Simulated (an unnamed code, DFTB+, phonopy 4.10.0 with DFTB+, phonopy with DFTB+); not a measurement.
# AgB (Pm-3m): a ladder of cost for phonons, part 2 of 3

What does a cheap method lose on the vibrations of AgB (Pm-3m)?

unnamed code; DFT PBE, scalar-relativistic, plane waves, PAW (first level; the others are named where they enter).

So far. Step 4 (Relaxing the cell and atoms): Little changed from the start: no atom moved by 0.005 Å and no cell edge by 0.1 %. Step 5 (Tight relaxation): The pressure is down to 0.008 GPa, small enough for phonons.

The structure was built from a prototype and need not be the compound's stable phase.

## 6. Linear response in the unnamed code

Linear response needs no supercell and no finite shift, so it serves as the reference.

input.yaml reads:

```yaml
crystal:
  lattice:
    - [2.9127110487, 0.0, 0.0]
    - [0.0, 2.9127110487, 0.0]
    - [0.0, 0.0, 2.9127110487]
  atoms:
    - { symbol: B, position: [0.5, 0.5, 0.5] }
    - { symbol: Ag, position: [0.0, 0.0, 0.0] }
kpoints:
  mp_grid: { grid: [12, 12, 12] }
hamiltonian:
  xc: pbe
scf:
  occupations: { method: methfessel_paxton, width: 0.15 }
output:
  eigenvalues: true
phonons:
  method: dfpt
  qmesh: [3, 3, 3]
  temperatures: { t_max: 1000, t_step: 50 }
  qpath:
    path:
      - [[0.0, 0.0, 0.0], [0.0, 0.5, 0.0], [0.5, 0.5, 0.0], [0.0, 0.0, 0.0], [0.5, 0.5, 0.5], [0.0, 0.5, 0.0]]
      - [[0.5, 0.5, 0.5], [0.5, 0.5, 0.0]]
    npoints: 12
```

Started as:

```console
$ dft run input.yaml --threads 2 --pin off --max-ram 5120MiB --backend cpu --events-out ev --progress --plain --runs-dir out
```

Numbers of over 12 decimals in the logs are rounded to 6 here.

What it wrote:

```text
[...]
Crystal: 2 atoms, lattice volume = 24.711 Å³
Basis set: ecut = 420 eV, 461 PW (Γ), exchange–correlation on 40×40×40 points (8 copies of the dense FFT grid, shifted against one another)
Bands: 15, of which v1, the nominal top of the filled ones, is band 11 counted from 1 (10 counted from 0)
Symmetry: 48 space group operations
k-points: 84 of 1728
[...]
SCF iter   1: F=—  HF=-7743.708379 eV  |F-HF|=—  |Δ(HF+E_count)|=         —  Δρ=1.85e-3  dr2=5.99e-4  ethr=1.77e-3  ⟨swp⟩=4.1  Hψ=5510  notcnv=0
[...]
SCF iter   7: F=-7743.708644 eV  HF=-7743.708644 eV  |F-HF|=2.73e-12  |Δ(HF+E_count)|=  3.55e-11  S|Δr|=    0.00e0  Δρ=2.00e-8  dr2=5.06e-14  ethr=1.00e-12  ⟨swp⟩=5.0  Hψ=4829  notcnv=0
SCF 1 converged in 7 iterations: F = -7743.708644 eV  dr2 = 5.06e-14
[...]
SCF iter   2: F=-7743.708644 eV  HF=-7743.708644 eV  |F-HF|=1.82e-12  |Δ(HF+E_count)|=  1.65e-10  S|Δr|=    0.00e0  Δρ=9.29e-8  dr2=2.09e-12  ethr=1.00e-12  ⟨swp⟩=4.6  Hψ=4576  notcnv=0
SCF 2 converged in 2 iterations: F = -7743.708644 eV  dr2 = 2.09e-12
phonons: the bands overlap, so this run is a metal and interpolates without the dipole-dipole term. If the crystal is really an insulator or semiconductor, its LO-TO splitting is missing
NSCF: frozen V_eff on 84 k-points
[...]
DFPT response loops at q = (0, 0, 0) (fractional): preconditioner auto → Kerker (q_TF=auto, 2.676 Å⁻¹) (partly filled bands, converged f_vac=0.000); β = 1.00, the filter's whole step (`scf.mixing.beta` (0.50) is not read by the response loops under this deck's `scf.mixing.preconditioner`; to damp them name `kerker` or `kerker_dos`, under which they read `scf.mixing.beta`, and type it under 1.00, their step now; both keys bind the ground state too); Broyden in place of MSR1
[...]
SCF converged after 7 iterations
[...]
Free energy (F): -7743.708644 eV
[...]
Internal energy: -7743.710371 eV  (E = F + TS)
E sigma→0 (E₀):  -7743.709076 eV
Entropy (-TS):   0.001727 eV (0.864 meV/atom)
Fermi energy:    15.675500 eV
[...]
--- Band table (eV; the first three rows and the last of 84) ---
  k-point 0: bands = [... 7 lower, 11.0958, 11.0958, 11.0958, 17.4635, 17.4635, 17.4635, 23.7394, 27.7154]
  k-point 1: bands = [... 7 lower, 11.0041, 11.0041, 11.1019, 16.9692, 17.6387, 17.6387, 23.9677, 27.6295]
  k-point 2: bands = [... 7 lower, 10.7706, 10.7706, 11.1186, 15.8421, 18.1174, 18.1174, 24.3742, 27.3911]
  k-point 83: bands = [... 7 lower, 11.8727, 11.8727, 12.8909, 18.0691, 18.0691, 18.0691, 19.9467, 19.9467]
--- Phonons (Γ-DFPT): 2 representative perturbations + reference (Σ response iterations 7) ---
  ASR residual: 2.982e-6 → 0.000e0 eV/Å²; symmetrization residual: 2.692e-7 eV/Å²
  ASR residual per site (eV/Å²): 2.82e-7 2.98e-6
  Γ frequencies (cm⁻¹): 0.00 0.00 0.00 136.54 136.54 136.54
--- Phonons (arbitrary-q DFPT): 4 irreducible q on the 3×3×3 mesh ---
  q = [0.0000, 0.0000, 0.0000] (star 1, of the zone-centre solve; hermiticity 7.99e-7, symmetrization 6.78e-12): -0.00 -0.00 0.00 136.54 136.54 136.54
  q = [0.0000, 0.0000, 0.3333] (star 6, 4 solved perturbations in 1848 linear systems a pass and spin channel, the states on 588 of 1728 k-point pairs; hermiticity 9.15e-8, symmetrization 3.87e-11): -29.23 -29.23 131.64 157.00 157.00 192.08
[...]
q = [0.3333, 0.3333, 0.3333] (star 8, 2 solved perturbations on 936 of 1728 k-point pairs; hermiticity 1.66e-7, symmetrization 3.48e-13): -82.41 -82.41 91.76 152.61 152.61 216.69
  sum rule: each row above includes the acoustic sum rule's correction from the zone centre's row sums; it moved no ω² by more than (0.09 cm⁻¹)²
  mesh force constants: q→R imaginary residual 1.83e-16; ASR residual 2.982e-6 → 0.000e0 eV/Å²; symmetrization residual 3.553e-15 eV/Å²
  interpolated dispersion: 74 rows × 6 modes
  density of states and harmonic sums: on the 21×21×21 q-mesh, interpolated from the force constants of a 3×3×3 supercell (no non-analytic term)
  largest difference from the sums on the solved wave vectors: F 1.20e-1 eV, S 1.53e-4 and C_V 3.83e-5 eV/K
  zero-point energy: 0.041079 eV/cell   skipped modes (ω ≤ 0): 374, of them read as no rigid motion or as one in doubt: 371 (1.212e0 modes/cell left out, lowest -86.08 cm⁻¹)   left out of the sums: 2.02e-1 of the cell's modes: C_V's classical limit lies that fraction below 3 k_B per atom; for a crystal, a wire or a layer, F and S can be off by more, and a phonons.interpolated_qmesh denser along its periods is the remedy for the sampling
```

The job ended after 2.9 min (2 threads of AMD EPYC 7R43, shared host; peak memory 1.2 GiB).

Worked out from the results:

* sum-rule residual before enforcement: 2.98e-6 eV/Å²
* lowest frequency on the path: -82.41 cm⁻¹
* share of modes beyond 3i cm⁻¹ on the dense interpolated mesh: 0.1995
* highest optical zone-centre mode (no LO-TO term): 136.5 cm⁻¹
* lowest optical zone-centre mode: 136.5 cm⁻¹
* lowest mode on the q mesh (acoustic ones at the zone centre apart): -82.41 cm⁻¹

Frequencies (cm⁻¹) at each irreducible wavevector; negative means imaginary. Frequencies by wavevector:

| q (fractions) | star | mode 1 | mode 2 | mode 3 | mode 4 | mode 5 | mode 6 |
| --- | --- | --- | --- | --- | --- | --- | --- |
| 0 0 0 | 1 | 0 | 0 | 0 | 136.5 | 136.5 | 136.5 |
| 0 0 0.3333 | 6 | -29.23 | -29.23 | 131.6 | 157 | 157 | 192.1 |
| 0 0.3333 0.3333 | 12 | -58.14 | 46.45 | 112.7 | 186.1 | 187.8 | 204.9 |
| 0.3333 0.3333 0.3333 | 8 | -82.41 | -82.41 | 91.76 | 152.6 | 152.6 | 216.7 |

No LO-TO term; unit eigenvectors of the mass-weighted matrix. Modes at Γ, with each element's share of the kinetic energy:

| mode | frequency (cm⁻¹) | symmetry | B % | Ag % |
| --- | --- | --- | --- | --- |
| 1 | 0.0 | T1u | 9 | 91 |
| 2 | 0.0 | T1u | 9 | 91 |
| 3 | 0.0 | T1u | 9 | 91 |
| 4 | 136.5 | T1u | 91 | 9 |
| 5 | 136.5 | T1u | 91 | 9 |
| 6 | 136.5 | T1u | 91 | 9 |

Displacements in mode 5 (136.5 cm⁻¹), the largest set to 1:
```
B1   0.00  0.43  1.00
Ag2  0.00 -0.04 -0.10
```

The lowest mode on the 3×3×3 mesh, acoustic ones at Γ apart, is imaginary, 82i cm⁻¹.

## 7. Forces on displaced supercells, DFTB+ GFN1-xTB

Moving one atom of a 3×3×3 supercell by 0.01 Å and reading all forces gives a row of force constants; symmetry keeps the number of cells small. Extended tight binding keeps a minimal basis and fitted matrix elements, to save cost against DFT; its parameters were fitted to molecules.

This step: GFN1-xTB tight binding, periodic (DFTB+ 25.1).

forces.py reads:

```python
import os
import numpy as np
from ase.io import read, write
from ase.units import Rydberg
from ase.calculators.dftb import Dftb
from glob import glob

def calculator(label):
    return Dftb(label=label, directory=label, kpts={'size': (4, 4, 4), 'gamma': True}, Hamiltonian_='xTB', Hamiltonian_Method='GFN1-xTB', Hamiltonian_SCCTolerance=1e-8, Hamiltonian_MaxSCCIterations=200, Hamiltonian_Filling='Fermi { Temperature [K] = 1160 }', Hamiltonian_Mixer='Broyden { MixingParameter = 0.1 }')

forces = []
for name in sorted(glob('POSCAR-*')):
    atoms = read(name, format='vasp')
    atoms.calc = calculator(name.replace('POSCAR', 'disp'))
    forces.append(atoms.get_forces())
    print(name, 'energy', round(atoms.get_potential_energy(), 6), 'eV  largest force', round(float(abs(forces[-1]).max()), 5), 'eV/A', flush=True)
np.save('forces.npy', np.array(forces))
```

POSCAR reads:

```
B  Ag
 1.0000000000000000
     2.9127110487276955   -0.0000000000000000    0.0000000000000000
    -0.0000000000000000    2.9127110487276955    0.0000000000000000
     0.0000000000000000    0.0000000000000000    2.9127110487276955
 B   Ag 
   1   1
Direct
  0.4999999999999999  0.4999999999999999  0.4999999999999999
  0.0000000000000000 -0.0000000000000000  0.0000000000000000
```

displace.py reads:

```python
import phonopy
from phonopy.interface.calculator import read_crystal_structure, write_supercells_with_displacements
cell, info = read_crystal_structure('POSCAR', interface_mode='vasp')
ph = phonopy.Phonopy(cell, supercell_matrix=[3, 3, 3], primitive_matrix='P')
ph.generate_displacements(distance=0.01)
write_supercells_with_displacements('vasp', ph.supercell, ph.supercells_with_displacements)
ph.save('phonopy_disp.yaml')
print(len(ph.supercells_with_displacements), 'displaced supercells of', len(ph.supercell), 'atoms')
```

Started as:

```console
$ python displace.py
$ OMP_NUM_THREADS=2 python forces.py
```

What it wrote:

```text
POSCAR-001 energy -3810.051461 eV  largest force 0.01036 eV/A
POSCAR-002 energy -3810.051204 eV  largest force 0.04031 eV/A
```

The largest force components lie between 0.010 and 0.040 eV/Å.

## 8. Force constants by phonopy, DFTB+ GFN1-xTB

Forces over shifts give the constants, symmetry fills in the rest, and the drift of the forces is removed so that the acoustic modes vanish at Γ. Only wavevectors that fit the supercell are exact.

phonons.py reads:

```python
import numpy as np
import phonopy

ph = phonopy.load('phonopy_disp.yaml', produce_fc=False, is_nac=False)
f = np.load('forces.npy')
ph.forces = f - f.mean(axis=1, keepdims=True)
ph.produce_force_constants()
ph.symmetrize_force_constants()
ph.run_mesh([3, 3, 3], is_gamma_center=True)
m = ph.get_mesh_dict()
for q, w, x in zip(m['qpoints'], m['weights'], m['frequencies']):
    print('q', np.round(q, 4), 'weight', w, 'THz', np.round(x, 3))
ph.run_mesh([15, 15, 15], is_gamma_center=True)
ph.run_thermal_properties(temperatures=[100, 300], cutoff_frequency=0.05)
for t, F, S, C in zip(*ph.thermal_properties.thermal_properties):
    print(f'T {t:.0f} K  F {F:.3f} kJ/mol  S {S:.3f} J/K/mol  Cv {C:.3f} J/K/mol')
```

Started as:

```console
$ python phonons.py
```

What it wrote:

```text
<dir> DeprecationWarning: get_mesh_dict() is deprecated. Use the mesh property to access the Mesh result object; its qpoints, weights, frequencies, eigenvectors, and group_velocities attributes replace the dict keys.
  m = ph.get_mesh_dict()
q [0. 0. 0.] weight 1 THz [-1.693 -1.693 -1.693 -0.     0.     0.   ]
q [0.3333 0.     0.    ] weight 6 THz [-4.654 -3.812 -3.812 -1.288 -1.288  4.449]
q [0.3333 0.3333 0.    ] weight 12 THz [-5.505 -4.645 -3.897 -0.976  3.82   4.251]
q [0.3333 0.3333 0.3333] weight 8 THz [-6.516 -6.516 -4.805  3.562  3.562  4.207]
T 100 K  F 0.911 kJ/mol  S 16.509 J/K/mol  Cv 16.854 J/K/mol
T 300 K  F -4.816 kJ/mol  S 37.572 J/K/mol  Cv 20.439 J/K/mol
```

Numbers from this step:

* share of modes beyond 3i cm⁻¹ on the dense interpolated mesh: 0.5746
* lowest frequency on the path: -237.3 cm⁻¹
* highest optical zone-centre mode (no LO-TO term): -56.47 cm⁻¹
* lowest optical zone-centre mode: -56.47 cm⁻¹
* lowest mode on the q mesh (acoustic ones at the zone centre apart): -217.4 cm⁻¹

No LO-TO term; unit eigenvectors of the mass-weighted matrix. The modes at Γ (shares of kinetic energy by element, %) (negative means imaginary):

| mode | frequency (cm⁻¹) | symmetry | B % | Ag % |
| --- | --- | --- | --- | --- |
| 1 | -56.5 | T1u | 91 | 9 |
| 2 | -56.5 | T1u | 91 | 9 |
| 3 | -56.5 | T1u | 91 | 9 |
| 4 | 0.0 | T1u | 9 | 91 |
| 5 | 0.0 | T1u | 9 | 91 |
| 6 | 0.0 | T1u | 9 | 91 |

Displacements in mode 1 (-56.5 cm⁻¹), the largest set to 1:
```
B1   0.00  0.01  1.00
Ag2  0.00  0.00 -0.10
```

Frequencies (cm⁻¹) at each irreducible wavevector; negative means imaginary. Frequencies by wavevector:

| q (fractions) | star | mode 1 | mode 2 | mode 3 | mode 4 | mode 5 | mode 6 |
| --- | --- | --- | --- | --- | --- | --- | --- |
| 0 0 0 | 1 | -56.47 | -56.47 | -56.47 | 0 | 0 | 0 |
| 0.3333 0 0 | 6 | -155.2 | -127.1 | -127.1 | -42.97 | -42.97 | 148.4 |
| 0.3333 0.3333 0 | 12 | -183.6 | -154.9 | -130 | -32.54 | 127.4 | 141.8 |
| 0.3333 0.3333 0.3333 | 8 | -217.4 | -217.4 | -160.3 | 118.8 | 118.8 | 140.3 |

Phonopy, no LO-TO term. Phonon branches along the path, in cm⁻¹:

| point | branch 1 | branch 2 | branch 3 | branch 4 | branch 5 | branch 6 |
| --- | --- | --- | --- | --- | --- | --- |
| Γ | -56 | -56 | -56 | 0 | 0 | 0 |
| halfway | -131 | -108 | -108 | -36 | -36 | 122 |
| X | -175 | -143 | -143 | -50 | -50 | 170 |
| halfway | -180 | -164 | -135 | -37 | 103 | 161 |
| M | -183 | -183 | -127 | -15 | 151 | 151 |
| halfway | -171 | -124 | -123 | -36 | 99 | 125 |
| Γ | -56 | -56 | -56 | 0 | 0 | 0 |
| halfway | -179 | -179 | -140 | 97 | 97 | 131 |
| R | -237 | -237 | -237 | 130 | 130 | 130 |
| halfway | -218 | -200 | -133 | 88 | 110 | 158 |
| X | -175 | -143 | -143 | -50 | -50 | 170 |
| jump to R | -237 | -237 | -237 | 130 | 130 | 130 |
| halfway | -214 | -214 | -190 | 92 | 144 | 144 |
| M | -183 | -183 | -127 | -15 | 151 | 151 |

The phonon branches as a text plot (rows in cm⁻¹):

```
    162 |     ********                              ******
    145 |             ******             ***     ***        *****
    128 |   **       *     **           *  *********      **
    111 |           *       **        ** **       * *       *
     94 |  *       *          *         *          ***       *
     77 |                    * *     * *             **
     60 |                     *     * *               *       *
     43 | *       *            **    *
     26 |*                      ** **                          *
      9 |                        * *                   *        *
     -8 |*             *         **
    -25 | **     *  *** ****  ***                      *
    -42 |   ********        **                          **
    -59 |**                     ****
    -76 | *                    **  **
    -93 |  *                  ***   **
   -110 |  **                ***                      *
   -127 |   ***     *********        **             ** *        *
   -144 |    * *****        * *       ****              **     *
   -161 |     *    **     ** *         *  *        *   *      *
   -178 |      **************           *  *      *   ****      *
   -195 |                                *       *  ***      ***
   -212 |                                 * **    ****      **
   -229 |                                  *********      **
         Γ      X      M          Γ            R        X|R     M
```

The phonon density of states has structure finer than the step of the table below, so its rows give means over 20 cm⁻¹, whole bins alone (the curve runs from -247 to 185 cm⁻¹). Peaks (cm⁻¹: height): Ag -35.1: 0.0163, 35.5: 0.0189, 62.7: 0.0225, 89.9: 0.0169, 108.9: 0.0249, 125.2: 0.0289, 149.6: 0.0363; B -181.9: 0.0381, -130.2: 0.0437.

Phonopy on the run's constants, 19x19x19 mesh, Gaussian sigma 3.1 cm-1. The phonon density of states by wavenumber; means over each step; values in 1/cm⁻¹/cell:

| wavenumber (cm⁻¹) | Ag | B |
| --- | --- | --- |
| -220 | 1.8e-4 | 0.0119 |
| -200 | 5.3e-4 | 0.0186 |
| -180 | 0.00105 | 0.0319 |
| -160 | 6.3e-4 | 0.0196 |
| -140 | 8.2e-4 | 0.0258 |
| -120 | 7.3e-4 | 0.0253 |
| -100 | 1.1e-4 | 0.00601 |
| -80 | 2.7e-5 | 0.00290 |
| -60 | 3.2e-4 | 9.1e-4 |
| -40 | 0.0110 | 5.0e-5 |
| -20 | 0.0103 | 6.0e-5 |
| 0 | 0.00140 | 6.9e-6 |
| 20 | 0.00512 | 5.7e-5 |
| 40 | 0.0106 | 1.5e-4 |
| 60 | 0.0129 | 2.7e-4 |
| 80 | 0.0118 | 3.1e-4 |
| 100 | 0.0143 | 4.5e-4 |
| 120 | 0.0186 | 6.4e-4 |
| 140 | 0.0291 | 0.00126 |
| 160 | 0.0200 | 8.3e-4 |

The thermal lines of the log leave the imaginary modes out and are not taken as results.

The top of the spectrum, reached at another wavevector, goes from 241 cm⁻¹ in the first level to 170 cm⁻¹ in the same cell, which was relaxed with PBE and not with GFN1-xTB.

## 9. Side by side: unnamed-code PBE and DFTB+ GFN1-xTB

Modes are matched by rank at each shared wavevector, so modes of unlike symmetry can be paired where their order differs.

Numbers from this step:

```yaml
root_mean_square_difference: 164.0 cm⁻¹
largest_difference: 258.8 cm⁻¹
root_mean_square_difference_on_the_path: 156.3 cm⁻¹
largest_difference_on_the_path: 312.7 cm⁻¹
```

The 12 of 21 modes that differ most. Frequencies side by side:

| q (reciprocal lattice) | mode | unnamed-code PBE (cm⁻¹) | DFTB+ GFN1-xTB (cm⁻¹) |
| --- | --- | --- | --- |
| 0 0 0 | 4 | 136.5 | -56.47 |
| 0 0 0 | 5 | 136.5 | -56.47 |
| 0 0 0 | 6 | 136.5 | -56.47 |
| 0 0 0.3333 | 3 | 131.6 | -127.1 |
| 0 0 0.3333 | 4 | 157 | -42.97 |
| 0 0 0.3333 | 5 | 157 | -42.97 |
| 0 0.3333 0.3333 | 2 | 46.45 | -154.9 |
| 0 0.3333 0.3333 | 3 | 112.7 | -130 |
| 0 0.3333 0.3333 | 4 | 186.1 | -32.54 |
| 0.3333 0.3333 0.3333 | 1 | -82.41 | -217.4 |
| 0.3333 0.3333 0.3333 | 2 | -82.41 | -217.4 |
| 0.3333 0.3333 0.3333 | 3 | 91.76 | -160.3 |

Lines: unnamed-code PBE. The phonon branches at the labelled points (cm⁻¹):

| point | branch 1 | branch 2 | branch 3 | branch 4 | branch 5 | branch 6 |
| --- | --- | --- | --- | --- | --- | --- |
| Γ | 0 | 0 | 0 | 136 | 136 | 136 |
| halfway | -33 | -33 | 108 | 152 | 152 | 175 |
| X | 8 | 8 | 151 | 160 | 160 | 208 |
| halfway | 45 | 63 | 96 | 186 | 192 | 199 |
| M | 48 | 48 | 63 | 204 | 204 | 209 |
| halfway | -65 | 22 | 109 | 164 | 170 | 206 |
| Γ | 0 | 0 | 0 | 136 | 136 | 136 |
| halfway | -77 | -77 | 104 | 156 | 156 | 241 |
| R | -74 | -74 | -74 | 129 | 129 | 129 |
| halfway | -37 | 71 | 96 | 100 | 184 | 220 |
| X | 8 | 8 | 151 | 160 | 160 | 208 |
| R | -74 | -74 | -74 | 129 | 129 | 129 |
| halfway | -64 | -64 | 102 | 138 | 177 | 177 |
| M | 48 | 48 | 63 | 204 | 204 | 209 |

The same for DFTB+ GFN1-xTB:

| point | branch 1 | branch 2 | branch 3 | branch 4 | branch 5 | branch 6 |
| --- | --- | --- | --- | --- | --- | --- |
| Γ | -56 | -56 | -56 | 0 | 0 | 0 |
| X | -175 | -143 | -143 | -50 | -50 | 170 |
| M | -183 | -183 | -127 | -15 | 151 | 151 |
| Γ | -56 | -56 | -56 | 0 | 0 | 0 |
| R | -237 | -237 | -237 | 130 | 130 | 130 |
| X | -175 | -143 | -143 | -50 | -50 | 170 |
| R | -237 | -237 | -237 | 130 | 130 | 130 |
| M | -183 | -183 | -127 | -15 | 151 | 151 |

The first set of phonon branches as a text plot (rows in cm⁻¹):

```
    231 |                              ***           *
    211 |      ****   *******         *   *        ** ****      *
    191 |    **    ***   *** **      *     *      * ****      **
    171 |   *    ***        ** *    *       *    ***    *   ***
    151 | *******            ***** *  ******    **     *** *
    131 |**   *  **            *******      *****      *  ** *
    111 |   **     *      ***           **       *** **     **
     91 |           *    *   **       **  *        ***        *
     71 |  *        ** **      *     *     *      * * *        **
     51 |          *********    *   *                           *
     32 | *      ***        *    * *             * *  **   *   *
     12 |*      **       *                           *  **
     -8 |**    *             *  ****        *
    -28 |  ****               ***   **              *         *
    -48 |                 *  **       *         * **
    -68 |                  **          **   *******       ****
    -88 |                                ***    *
   -108 |
   -128 |
   -148 |
   -168 |
   -188 |
   -207 |
   -227 |
         Γ      X      M          Γ            R         R      M
```

Differences on the mesh leave out the acoustic modes at Γ and count each listed wavevector once.

The largest difference on the solved modes is 258.8 cm⁻¹, 108 % of the first level's highest frequency, between 132 and 127i cm⁻¹ as paired by rank.

[end of part 2 of 3]

[Host names and launcher messages were left out of these logs when they were recorded.]

[Logs are printed without paths, hosts, clocks, repeated set-up lines and the standing remarks that a program may print on its own settings, such as how far it seeks lower states.]

[Hosts, paths, dates, database ids (printed as entryN), source tags and the programs' standing remarks are cut or masked in the printed files.]
